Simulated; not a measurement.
Computed results, one entry a study.

## TiSn (model cell, started as layered BN type): phonons and vibrational spectra

Symmetry: P6_3/mmc, No. 194, hexagonal system. The conventional cell has a = 4.802 Å, b = 4.802 Å, c = 5.465 Å, α = 90.00°, β = 90.00°, γ = 120.00°. Ti has 5 Sn at 2.73 to 2.77 Å nearest. Nearest to Sn lie 5 Ti at 2.73 to 2.77 Å. Farther neighbours are not listed.

```yaml
method: DFT PBE, scalar-relativistic, plane waves, PAW
program: unnamed code
settings_of_one_run: cutoff 420 eV, 10×10×6 k-mesh, 2×2×1 q-mesh, Methfessel-Paxton occupations, smearing width 0.15 eV
cost: 2 runs, 3.9 min in all on 4 threads of Arm Neoverse V2, shared host (the runs of this entry)
notes: The structure was built from a prototype and need not be the compound’s stable phase. The q mesh is too sparse to interpolate, so only the solved wavevectors are given. With no gap, or one that is small against the smearing, the frequencies hang on the k mesh and the smearing, most of all near Kohn anomalies. Spin-orbit coupling is left out, which can matter for the heavy elements here. The starting cell was built on a prototype and not taken from a measurement, so the phase need not exist. These are harmonic frequencies at zero temperature: anharmonic shifts, linewidths and thermal expansion are left out.
space_group_within_0p01_a: P6_3/mmc
volume_per_atom: 27.3 Å³
electronic_character: no gap on this mesh
highest_optical_mode_at_the_zone_centre_no_lo_to_term: 265 cm⁻¹
lowest_optical_zone_centre_mode: 46.3 cm⁻¹
lowest_mode_on_the_q_mesh_acoustic_modes_at_gamma_apart: 10.5 cm⁻¹
imaginary_modes_on_the_2x2x1_q_mesh: none
```

The structure is a minimum as far as tested: no mode is imaginary at the 2 irreducible wavevectors of the 2×2×1 mesh, and the softest away from the acoustic zeros lies at 10 cm⁻¹. The optical modes at Γ span 46 to 265 cm⁻¹.

[Logs are printed without paths, hosts, clocks, repeated set-up lines and the standing remarks that a program may print on its own settings, such as how far it seeks lower states.]

[Hosts, paths, dates, database ids (printed as entryN), source tags and the programs' standing remarks are cut or masked in the printed files.]
